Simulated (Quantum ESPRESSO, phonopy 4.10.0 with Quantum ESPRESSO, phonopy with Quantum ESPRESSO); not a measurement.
# WSe2, 3 layers: zone-centre modes from displaced atoms

Is this structure of WSe2, 3 layers stable at the zone centre?

Program: Quantum ESPRESSO 7.5. Level of theory: DFT PBEsol+D3, plane waves, GBRV ultrasoft pseudopotentials (first level). Results are calculated unless marked as measured.

This is a report of a sequence of runs, with most program output left out.

### 1. The starting structure

The cell holds 9 atoms: 3 W and 6 Se. Cell: a = 3.280 Å, b = 3.280 Å, c = 31.320 Å, α = 90.0°, β = 90.0°, γ = 120.0°. Vacuum lies along c.

Coordinates:

```
CELL_PARAMETERS angstrom
1.64000 -2.84056 0.00000
1.64000 2.84056 0.00000
0.00000 0.00000 31.32000
ATOMIC_POSITIONS crystal
W 0.33333 0.66667 0.29310
W 0.66667 0.33333 0.50000
W 0.33333 0.66667 0.70690
Se 0.66667 0.33333 0.34674
Se 0.66667 0.33333 0.23946
Se 0.33333 0.66667 0.55364
Se 0.33333 0.66667 0.44636
Se 0.66667 0.33333 0.76054
Se 0.66667 0.33333 0.65326
```

### 2. Relaxing the cell, Quantum ESPRESSO PBEsol+D3

A level has its own equilibrium cell, which is sought here; levels that aren't relaxed below take the first one's cell. Plane waves with GBRV ultrasoft potentials: the basis doesn't move with the atoms and converges with the cutoff.

relax.py reads:

```python
import os
import numpy as np
from ase.io import read, write
from ase.calculators.espresso import Espresso, EspressoProfile
from ase.constraints import FixSymmetry
from ase.optimize import BFGS
from ase.filters import FrechetCellFilter

def calculator(label):
    return Espresso(profile=EspressoProfile(command='mpirun -n 16 pw.x -nk 16', pseudo_dir=os.path.abspath('pseudo')), directory=label,
                    pseudopotentials={'W': 'W.upf', 'Se': 'Se.upf'}, kpts=(9, 9, 1),
                    input_data=dict(ecutwfc=54.0, ecutrho=324.0, occupations='smearing', smearing='gaussian', degauss=0.002, conv_thr=1e-10,
                                    mixing_beta=0.7, electron_maxstep=200, tprnfor=True, tstress=True, vdw_corr='dft-d3', dftd3_version=3))

atoms = read('POSCAR')
atoms.set_constraint(FixSymmetry(atoms, symprec=1e-3))
atoms.calc = calculator('relax')
opt = BFGS(FrechetCellFilter(atoms, mask=[1, 1, 0, 0, 0, 1]), trajectory='relax.traj')
if not opt.run(fmax=0.002, steps=80):
    raise RuntimeError('relaxation not converged')
print('cell', atoms.cell.cellpar().round(4), 'volume per atom', round(atoms.get_volume() / len(atoms), 4))
```

POSCAR reads:

```
W  Se
 1.0000000000000000
     1.6399999999999999   -2.8405633244129582    0.0000000000000000
     1.6399999999999999    2.8405633244129582    0.0000000000000000
     0.0000000000000000    0.0000000000000000   31.3200000000000003
 W   Se 
   3   6
Direct
  0.3333333333333333  0.6666666666666666  0.2931034482758620
  0.6666666666666666  0.3333333333333333  0.5000000000000000
  0.3333333333333333  0.6666666666666666  0.7068965517241380
  0.6666666666666666  0.3333333333333333  0.3467432950191571
  0.6666666666666666  0.3333333333333333  0.2394636015325671
  0.3333333333333333  0.6666666666666666  0.5536398467432950
  0.3333333333333333  0.6666666666666666  0.4463601532567050
  0.6666666666666666  0.3333333333333333  0.7605363984674330
  0.6666666666666666  0.3333333333333333  0.6532567049808430
```

Launch:

```
python relax.py
```

Elapsed: 11 min, on 16 MPI ranks of Arm Neoverse V2, shared host.

Step by step:

| step | energy less that of the first step (eV) | largest force (eV/Å) | volume (Å³) |
| --- | --- | --- | --- |
| 1 | 0.0000 | 0.2239 | 291.81 |
| 2 | -0.0058 | 0.1585 | 291.50 |
| 3 | -0.0160 | 0.0995 | 290.18 |
| 4 | -0.0172 | 0.1066 | 289.93 |
| 5 | -0.0259 | 0.0801 | 286.89 |
| 6 | -0.0262 | 0.0366 | 286.72 |
| 7 | -0.0263 | 0.0178 | 286.73 |
| 8 | -0.0263 | 0.0207 | 286.74 |
| 9 | -0.0265 | 0.0472 | 286.77 |
| 10 | -0.0267 | 0.0771 | 286.81 |
| 11 | -0.0273 | 0.1192 | 286.87 |
| 12 | -0.0283 | 0.1458 | 286.96 |
| 13 | -0.0297 | 0.1255 | 287.06 |
| 14 | -0.0307 | 0.0719 | 287.11 |
| 15 | -0.0311 | 0.0459 | 287.10 |
| 16 | -0.0312 | 0.0242 | 287.08 |
| 17 | -0.0313 | 0.0134 | 287.08 |
| 18 | -0.0313 | 0.0037 | 287.09 |
| 19 | -0.0313 | 0.0004 | 287.10 |

| cell as run | before | after | change |
| --- | --- | --- | --- |
| a (Å) | 3.280 | 3.253 | -0.8 % |
| b (Å) | 3.280 | 3.253 | -0.8 % |

The atoms that moved most (Å, along periodic axes as changes of fractional coordinates times the final cell, across vacuum about the mean position):

| atom | dx | dy | dz | length |
| --- | --- | --- | --- | --- |
| Se5 | 0.000 | 0.000 | 0.115 | 0.115 |
| Se8 | 0.000 | 0.000 | -0.115 | 0.115 |
| W1 | 0.000 | 0.000 | 0.112 | 0.112 |
| W3 | 0.000 | 0.000 | -0.112 | 0.112 |
| Se4 | 0.000 | 0.000 | 0.110 | 0.110 |
| Se9 | 0.000 | 0.000 | -0.110 | 0.110 |

Final coordinates:

```cif
data_structure
_symmetry_space_group_name_H-M 'P 1'
_symmetry_Int_Tables_number 1
_cell_length_a 3.2534
_cell_length_b 3.2534
_cell_length_c 31.3200
_cell_angle_alpha 90.000
_cell_angle_beta 90.000
_cell_angle_gamma 120.000
_cell_volume 287.10
loop_
_atom_site_label
_atom_site_type_symbol
_atom_site_fract_x
_atom_site_fract_y
_atom_site_fract_z
_atom_site_occupancy
W1 W 0.33333 0.66667 0.29669 1
W2 W 0.66667 0.33333 0.50000 1
W3 W 0.33333 0.66667 0.70331 1
Se4 Se 0.66667 0.33333 0.35027 1
Se5 Se 0.66667 0.33333 0.24313 1
Se6 Se 0.33333 0.66667 0.55356 1
Se7 Se 0.33333 0.66667 0.44644 1
Se8 Se 0.66667 0.33333 0.75687 1
Se9 Se 0.66667 0.33333 0.64973 1
```

Numbers from this step:

| Quantity | Value |
| --- | --- |
| area per atom | 1.019 Å² |

The cutoff is raised for this step, since the stress converges more slowly than the forces and a low one would shrink the cell.

### 3. Forces on displaced atoms, Quantum ESPRESSO PBEsol+D3 (own cell)

At the zone centre all cells move alike, so single atoms of the unit cell are moved, by 0.02 Å along the few directions that symmetry leaves unlike. In this tall cell the chosen directions point almost along c, so the in-plane shifts are only some thousandths of an Å and the in-plane and shear modes carry more noise.

forces.py reads:

```python
import os
import numpy as np
from ase.io import read, write
from ase.calculators.espresso import Espresso, EspressoProfile
from glob import glob

def calculator(label):
    return Espresso(profile=EspressoProfile(command='mpirun -n 16 pw.x -nk 16', pseudo_dir=os.path.abspath('pseudo')), directory=label,
                    pseudopotentials={'W': 'W.upf', 'Se': 'Se.upf'}, kpts=(9, 9, 1),
                    input_data=dict(ecutwfc=40.0, ecutrho=240.0, occupations='smearing', smearing='gaussian', degauss=0.002, conv_thr=1e-10,
                                    mixing_beta=0.7, electron_maxstep=200, tprnfor=True, tstress=False, vdw_corr='dft-d3', dftd3_version=3))

forces = []
for name in sorted(glob('POSCAR-*')):
    atoms = read(name, format='vasp')
    atoms.calc = calculator(name.replace('POSCAR', 'disp'))
    forces.append(atoms.get_forces())
    print(name, 'energy', round(atoms.get_potential_energy(), 6), 'eV  largest force', round(float(abs(forces[-1]).max()), 5), 'eV/A', flush=True)
np.save('forces.npy', np.array(forces))
```

POSCAR reads:

```
W  Se
 1.0000000000000000
     1.6267135986826959   -2.8175506022816377    0.0000000000000000
     1.6267135986826959    2.8175506022816377    0.0000000000000000
     0.0000000000000000    0.0000000000000000   31.3200000000000003
 W   Se 
   3   6
Direct
  0.3333333333333334  0.6666666666666667  0.2966913000000000
  0.6666666666666666  0.3333333333333334  0.5000000000000000
  0.3333333333333334  0.6666666666666667  0.7033087000000000
  0.6666666666666666  0.3333333333333334  0.3502677000000000
  0.6666666666666666  0.3333333333333334  0.2431323000000000
  0.3333333333333334  0.6666666666666667  0.5535630000000000
  0.3333333333333334  0.6666666666666667  0.4464370000000000
  0.6666666666666666  0.3333333333333334  0.7568677000000001
  0.6666666666666666  0.3333333333333334  0.6497323000000002
```

displace.py reads:

```python
import phonopy
from phonopy.interface.calculator import read_crystal_structure, write_supercells_with_displacements

cell, info = read_crystal_structure('POSCAR', interface_mode='vasp')
ph = phonopy.Phonopy(cell, supercell_matrix=[1, 1, 1], primitive_matrix='P')
ph.generate_displacements(distance=0.02)
write_supercells_with_displacements('vasp', ph.supercell, ph.supercells_with_displacements)
ph.save('phonopy_disp.yaml')
print(len(ph.supercells_with_displacements), 'displaced supercells of', len(ph.supercell), 'atoms')
```

Launch:

```
python displace.py
python forces.py
```

Elapsed: 8.4 min, on 16 MPI ranks.

The largest force components lie between 0.32 and 0.60 eV/Å. The forces are taken at 40 Ry, well under the cutoff of the relaxation, so they carry a larger basis error.

### 4. From forces to phonons, Quantum ESPRESSO PBEsol+D3 (own cell)

Forces over shifts give the constants, symmetry fills in the rest, and the drift of the forces is removed so that the acoustic modes vanish at Γ.

phonons.py reads:

```python
import numpy as np
import phonopy

ph = phonopy.load('phonopy_disp.yaml', produce_fc=False, is_nac=False)
f = np.load('forces.npy')
ph.forces = f - f.mean(axis=1, keepdims=True)
ph.produce_force_constants()
ph.symmetrize_force_constants()
ph.run_qpoints([[0, 0, 0]])
print('THz', np.round(ph.qpoints.frequencies[0], 3))
ph.set_irreps([0, 0, 0], degeneracy_tolerance=0.05)
ph.show_irreps()
```

Launch:

```
python phonons.py
```

Numbers from this step:

| Property | Result |
| --- | --- |
| highest optical zone-centre mode (no LO-TO term) | 311.3 cm⁻¹ |
| lowest optical zone-centre mode | 12.44 cm⁻¹ |

No LO-TO term; unit eigenvectors of the mass-weighted matrix. Modes at Γ, with each element's share of the kinetic energy:

| mode | frequency (cm⁻¹) | W % | Se % |
| --- | --- | --- | --- |
| 1 | 0.0 | 54 | 46 |
| 2 | 0.0 | 54 | 46 |
| 3 | 0.0 | 54 | 46 |
| 4 | 12.4 | 54 | 46 |
| 5 | 12.4 | 54 | 46 |
| 6 | 20.2 | 54 | 46 |
| 7 | 22.9 | 54 | 46 |
| 8 | 22.9 | 54 | 46 |
| 9 | 34.7 | 54 | 46 |
| 10 | 174.7 | 0 | 100 |
| 11 | 174.7 | 0 | 100 |
| 12 | 175.3 | 0 | 100 |
| 13 | 175.3 | 0 | 100 |
| 14 | 176.1 | 0 | 100 |
| 15 | 176.1 | 0 | 100 |
| 16 | 248.6 | 46 | 54 |
| 17 | 248.6 | 46 | 54 |
| 18 | 248.7 | 0 | 100 |
| 19 | 249.2 | 46 | 54 |
| 20 | 249.2 | 46 | 54 |
| 21 | 249.2 | 46 | 54 |
| 22 | 249.2 | 46 | 54 |
| 23 | 249.9 | 0 | 100 |
| 24 | 251.7 | 0 | 100 |
| 25 | 309.8 | 46 | 54 |
| 26 | 311.1 | 46 | 54 |
| 27 | 311.3 | 46 | 54 |

Displacements in mode 4 (12.4 cm⁻¹), the largest set to 1:
```
W1   0.99  0.16  0.00
W2   0.00  0.00  0.00
W3  -0.99 -0.16  0.00
Se4  0.98  0.16  0.00
Se5  1.00  0.16  0.00
Se6 -0.02  0.00  0.00
Se7  0.02  0.00  0.00
Se8 -1.00 -0.16  0.00
Se9 -0.98 -0.16  0.00
```

Displacements in mode 7 (22.9 cm⁻¹), the largest set to 1:
```
W1   0.00 -0.50  0.00
W2  -0.01  1.00  0.00
W3   0.00 -0.50  0.00
Se4  0.00 -0.49  0.00
Se5  0.00 -0.51  0.00
Se6 -0.01  1.00  0.00
Se7 -0.01  1.00  0.00
Se8  0.00 -0.51  0.00
Se9  0.00 -0.49  0.00
```

The lowest optical mode at Γ lies at 12 cm⁻¹. The 6 lowest optical modes, in which whole layers slide or breathe, lie at 12, 20, 23 and 35 cm⁻¹.

### 5. The level's own cell, Quantum ESPRESSO LDA

A level has its own equilibrium cell, which is sought here; levels that aren't relaxed below take the first one's cell. Plane waves with JTH PAW potentials: the basis doesn't move with the atoms and converges with the cutoff.

The potential files change with the level, under the same file names as before.

This step: DFT LDA, scalar-relativistic, plane waves, JTH PAW pseudopotentials (Quantum ESPRESSO 7.5).

Changes to relax.py since step 2:

```diff
@@ -11,4 +11,4 @@
                     pseudopotentials={'W': 'W.upf', 'Se': 'Se.upf'}, kpts=(9, 9, 1),
-                    input_data=dict(ecutwfc=54.0, ecutrho=324.0, occupations='smearing', smearing='gaussian', degauss=0.002, conv_thr=1e-10,
-                                    mixing_beta=0.7, electron_maxstep=200, tprnfor=True, tstress=True, vdw_corr='dft-d3', dftd3_version=3))
+                    input_data=dict(ecutwfc=54.0, ecutrho=270.0, occupations='smearing', smearing='gaussian', degauss=0.002, conv_thr=1e-10,
+                                    mixing_beta=0.7, electron_maxstep=200, tprnfor=True, tstress=True))
```

POSCAR is that of step 3.

Launch:

```
python relax.py
```

Run time: 6.5 min. Hardware: 16 MPI ranks; 1.7 h of CPU time.

Relaxation path:

| step | energy less that of the first step (eV) | largest force (eV/Å) | volume (Å³) |
| --- | --- | --- | --- |
| 1 | 0.0000 | 0.2491 | 287.10 |
| 2 | -0.0042 | 0.1702 | 287.00 |
| 3 | -0.0086 | 0.0207 | 286.73 |
| 4 | -0.0086 | 0.0115 | 286.74 |
| 5 | -0.0086 | 0.0086 | 286.73 |
| 6 | -0.0087 | 0.0126 | 286.73 |
| 7 | -0.0087 | 0.0279 | 286.73 |
| 8 | -0.0087 | 0.0429 | 286.71 |
| 9 | -0.0089 | 0.0599 | 286.68 |
| 10 | -0.0090 | 0.0603 | 286.64 |
| 11 | -0.0092 | 0.0338 | 286.58 |
| 12 | -0.0093 | 0.0184 | 286.58 |
| 13 | -0.0093 | 0.0083 | 286.58 |
| 14 | -0.0093 | 0.0058 | 286.58 |
| 15 | -0.0093 | 0.0015 | 286.59 |

| cell as run | before | after | change |
| --- | --- | --- | --- |
| a (Å) | 3.253 | 3.251 | -0.1 % |
| b (Å) | 3.253 | 3.251 | -0.1 % |

The atoms that moved most (Å, along periodic axes as changes of fractional coordinates times the final cell, across vacuum about the mean position):

| atom | dx | dy | dz | length |
| --- | --- | --- | --- | --- |
| Se4 | 0.000 | 0.000 | -0.047 | 0.047 |
| Se9 | 0.000 | 0.000 | 0.047 | 0.047 |
| W3 | 0.000 | 0.000 | 0.037 | 0.037 |
| W1 | 0.000 | 0.000 | -0.037 | 0.037 |
| Se5 | 0.000 | 0.000 | -0.024 | 0.024 |
| Se8 | 0.000 | 0.000 | 0.024 | 0.024 |
| Se7 | 0.000 | 0.000 | 0.010 | 0.010 |
| Se6 | 0.000 | 0.000 | -0.010 | 0.010 |

Final coordinates:

```xyz
9
Lattice="1.6253 -2.8150 0.0000 1.6253 2.8150 0.0000 0.0000 0.0000 31.3200" Properties=species:S:1:pos:R:3
W     1.6253    0.9383    9.2555
W     1.6253   -0.9383   15.6600
W     1.6253    0.9383   22.0645
Se    1.6253   -0.9383   10.9238
Se    1.6253   -0.9383    7.5910
Se    1.6253    0.9383   17.3278
Se    1.6253    0.9383   13.9922
Se    1.6253   -0.9383   23.7290
Se    1.6253   -0.9383   20.3962
```

Worked out from the results:

* area per atom: 1.017 Å²

The cutoff is raised for this step, since the stress converges more slowly than the forces and a low one would shrink the cell.

### 6. Displaced cells, Quantum ESPRESSO LDA (own cell)

In this tall cell the chosen directions point almost along c, so the in-plane shifts are only some thousandths of an Å and the in-plane and shear modes carry more noise.

Changes to forces.py since step 3:

```diff
@@ -9,4 +9,4 @@
                     pseudopotentials={'W': 'W.upf', 'Se': 'Se.upf'}, kpts=(9, 9, 1),
-                    input_data=dict(ecutwfc=40.0, ecutrho=240.0, occupations='smearing', smearing='gaussian', degauss=0.002, conv_thr=1e-10,
-                                    mixing_beta=0.7, electron_maxstep=200, tprnfor=True, tstress=False, vdw_corr='dft-d3', dftd3_version=3))
+                    input_data=dict(ecutwfc=40.0, ecutrho=200.0, occupations='smearing', smearing='gaussian', degauss=0.002, conv_thr=1e-10,
+                                    mixing_beta=0.7, electron_maxstep=200, tprnfor=True, tstress=False))
```

POSCAR reads:

```
W  Se
 1.0000000000000000
     1.6252568924505992   -2.8150275130759450    0.0000000000000000
     1.6252568924505992    2.8150275130759450    0.0000000000000000
     0.0000000000000000    0.0000000000000000   31.3200000000000003
 W   Se 
   3   6
Direct
  0.3333333333333333  0.6666666666666666  0.2955143000000001
  0.6666666666666666  0.3333333333333333  0.5000000000000000
  0.3333333333333333  0.6666666666666666  0.7044857000000001
  0.6666666666666666  0.3333333333333333  0.3487811000000000
  0.6666666666666666  0.3333333333333333  0.2423693000000000
  0.3333333333333333  0.6666666666666666  0.5532508000000000
  0.3333333333333333  0.6666666666666666  0.4467492000000000
  0.6666666666666666  0.3333333333333333  0.7576307000000000
  0.6666666666666666  0.3333333333333333  0.6512189000000002
```

displace.py is that of step 3.

Launch:

```
python displace.py
python forces.py
```

Run time: 6.6 min. Hardware: 16 MPI ranks; 1.8 h of CPU time.

The largest force components lie between 0.33 and 0.60 eV/Å. The forces are taken at 40 Ry, well under the cutoff of the relaxation, so they carry a larger basis error.

### 7. Force constants by phonopy, Quantum ESPRESSO LDA (own cell)

phonons.py is that of step 4.

Launch:

```
python phonons.py
```

Worked out from the results:

* lowest optical zone-centre mode: 9.97 cm⁻¹

No LO-TO term; unit eigenvectors of the mass-weighted matrix. Modes at Γ, with each element's share of the kinetic energy:

| mode | frequency (cm⁻¹) | W % | Se % |
| --- | --- | --- | --- |
| 1 | 0.0 | 54 | 46 |
| 2 | 0.0 | 54 | 46 |
| 3 | 0.0 | 54 | 46 |
| 4 | 10.0 | 54 | 46 |
| 5 | 10.0 | 54 | 46 |
| 6 | 20.5 | 54 | 46 |
| 7 | 21.4 | 54 | 46 |
| 8 | 21.4 | 54 | 46 |
| 9 | 34.5 | 54 | 46 |
| 10 | 175.5 | 0 | 100 |
| 11 | 175.5 | 0 | 100 |
| 12 | 176.0 | 0 | 100 |
| 13 | 176.0 | 0 | 100 |
| 14 | 176.6 | 0 | 100 |
| 15 | 176.6 | 0 | 100 |
| 16 | 248.8 | 46 | 54 |
| 17 | 248.8 | 46 | 54 |
| 18 | 249.7 | 46 | 54 |
| 19 | 249.7 | 46 | 54 |
| 20 | 249.7 | 46 | 54 |
| 21 | 249.7 | 46 | 54 |
| 22 | 250.6 | 0 | 100 |
| 23 | 251.7 | 0 | 100 |
| 24 | 252.6 | 0 | 100 |
| 25 | 309.8 | 46 | 54 |
| 26 | 311.2 | 46 | 54 |
| 27 | 311.3 | 46 | 54 |

Displacements in mode 6 (20.5 cm⁻¹), the largest set to 1:
```
W1   0.00  0.00  1.00
W2   0.00  0.00  0.00
W3   0.00  0.00 -1.00
Se4  0.00  0.00  0.98
Se5  0.00  0.00  1.00
Se6  0.00  0.00 -0.02
Se7  0.00  0.00  0.02
Se8  0.00  0.00 -1.00
Se9  0.00  0.00 -0.98
```

Displacements in mode 12 (176.0 cm⁻¹), the largest set to 1:
```
W1   0.00  0.00  0.00
W2   0.00 -0.01  0.00
W3   0.00  0.00  0.00
Se4  0.00  1.00  0.00
Se5  0.00 -0.98  0.00
Se6  0.00  0.00  0.00
Se7  0.00  0.00  0.00
Se8  0.00 -0.98  0.00
Se9  0.00  1.00  0.00
```

The highest optical mode goes from 311.3 cm⁻¹ in the first level to 311.3 cm⁻¹, in a cell 0.2 % smaller. The 6 lowest optical modes, in which whole layers slide or breathe, lie at 10, 20, 21 and 34 cm⁻¹.

### 8. Side by side: Quantum ESPRESSO PBEsol+D3 GBRV ultrasoft 40 (own cell) and Quantum ESPRESSO LDA JTH PAW 40 (own cell)

Modes are matched by rank at each shared wavevector, so modes of unlike symmetry can be paired where their order differs.

Worked out from the results:

```yaml
root_mean_square_difference: 1.06 cm⁻¹
largest_difference: 2.47 cm⁻¹
```

The 12 of 24 modes that differ most. Frequencies side by side:

| q (reciprocal lattice) | mode | Quantum ESPRESSO PBEsol+D3 GBRV ultrasoft 40 (own cell) (cm⁻¹) | Quantum ESPRESSO LDA JTH PAW 40 (own cell) (cm⁻¹) |
| --- | --- | --- | --- |
| 0 0 0 | 4 | 12.44 | 9.97 |
| 0 0 0 | 5 | 12.44 | 9.97 |
| 0 0 0 | 7 | 22.87 | 21.44 |
| 0 0 0 | 8 | 22.87 | 21.44 |
| 0 0 0 | 10 | 174.7 | 175.5 |
| 0 0 0 | 11 | 174.7 | 175.5 |
| 0 0 0 | 12 | 175.3 | 176 |
| 0 0 0 | 13 | 175.3 | 176 |
| 0 0 0 | 18 | 248.7 | 249.7 |
| 0 0 0 | 22 | 249.2 | 250.6 |
| 0 0 0 | 23 | 249.9 | 251.7 |
| 0 0 0 | 24 | 251.7 | 252.6 |

The largest difference on the solved modes is 2.5 cm⁻¹, 0.79 % of the first level's highest frequency.

### 9. The ladder

Results and cost are set side by side.

Optical modes at the zone centre, no LO-TO term; the CPU times of displaced-cell rows hold their relaxation where they had one. Levels:

| level | volume (Å³/atom) | highest (cm⁻¹) | median (cm⁻¹) | lowest optical (cm⁻¹) | imaginary modes | CPU time (s) |
| --- | --- | --- | --- | --- | --- | --- |
| Quantum ESPRESSO PBEsol+D3 GBRV ultrasoft 40 (own cell) | 31.9 | 311.3 | 212.3 | 12.4 | 0 | 18464 |
| Quantum ESPRESSO LDA JTH PAW 40 (own cell) | 31.84 | 311.3 | 212.7 | 10 | 0 | 12486 |

The highest mode spans 311.3 to 311.3 cm⁻¹ over the rows.

### 10. Outcome

```yaml
space_group_after_relaxation: P-6m2
highest_and_lowest_optical_mode_quantum_espresso_pbesol_d3_gbrv_ultrasoft_40_own_cell: 311 and 12 cm⁻¹
highest_and_lowest_optical_mode_quantum_espresso_lda_jth_paw_40_own_cell: 311 and 10 cm⁻¹
highest_optical_zone_centre_mode_no_lo_to_term_first_level: 311.3 cm⁻¹
```

What this shows: With Quantum ESPRESSO PBEsol+D3 the optical modes of WSe2 at the zone centre run from 12 to 311 cm⁻¹, so it is stable at Γ. Each in its own relaxed cell, Quantum ESPRESSO LDA JTH PAW 40 misses Quantum ESPRESSO PBEsol+D3 GBRV ultrasoft 40 by 0.34 % of its highest frequency (root mean square). The rigid-layer modes lie at 12, 20, 23 and 35 cm⁻¹ with PBEsol+D3; 10, 20, 21 and 34 cm⁻¹ with LDA. The shear modes among them rest on in-plane shifts of a few thousandths of an Å and are less sure than the breathing modes. Where modes are paired by rank, a crossing of modes can hide larger changes than these shares show. No row of the table has an imaginary mode at the zone centre; other wavevectors were not solved. These are harmonic frequencies at zero temperature: anharmonic shifts and linewidths and thermal expansion are left out. Spin-orbit coupling is left out, which can matter for the heavy elements here. The sheet is repeated along c with vacuum between and no cut of the Coulomb interaction. The slab follows the bulk's usual stacking. Volumes include the vacuum, so their changes are changes of area. Without a dispersion term the binding between layers is left to the functional's own error: LDA binds by chance, gradient-corrected functionals hardly bind.

[Host names and launcher messages were left out of these logs when they were recorded.]

[Logs are printed without paths, hosts, clocks, repeated set-up lines and the standing remarks that a program may print on its own settings, such as how far it seeks lower states.]

[Hosts, paths, dates, database ids (printed as entryN), source tags and the programs' standing remarks are cut or masked in the printed files.]
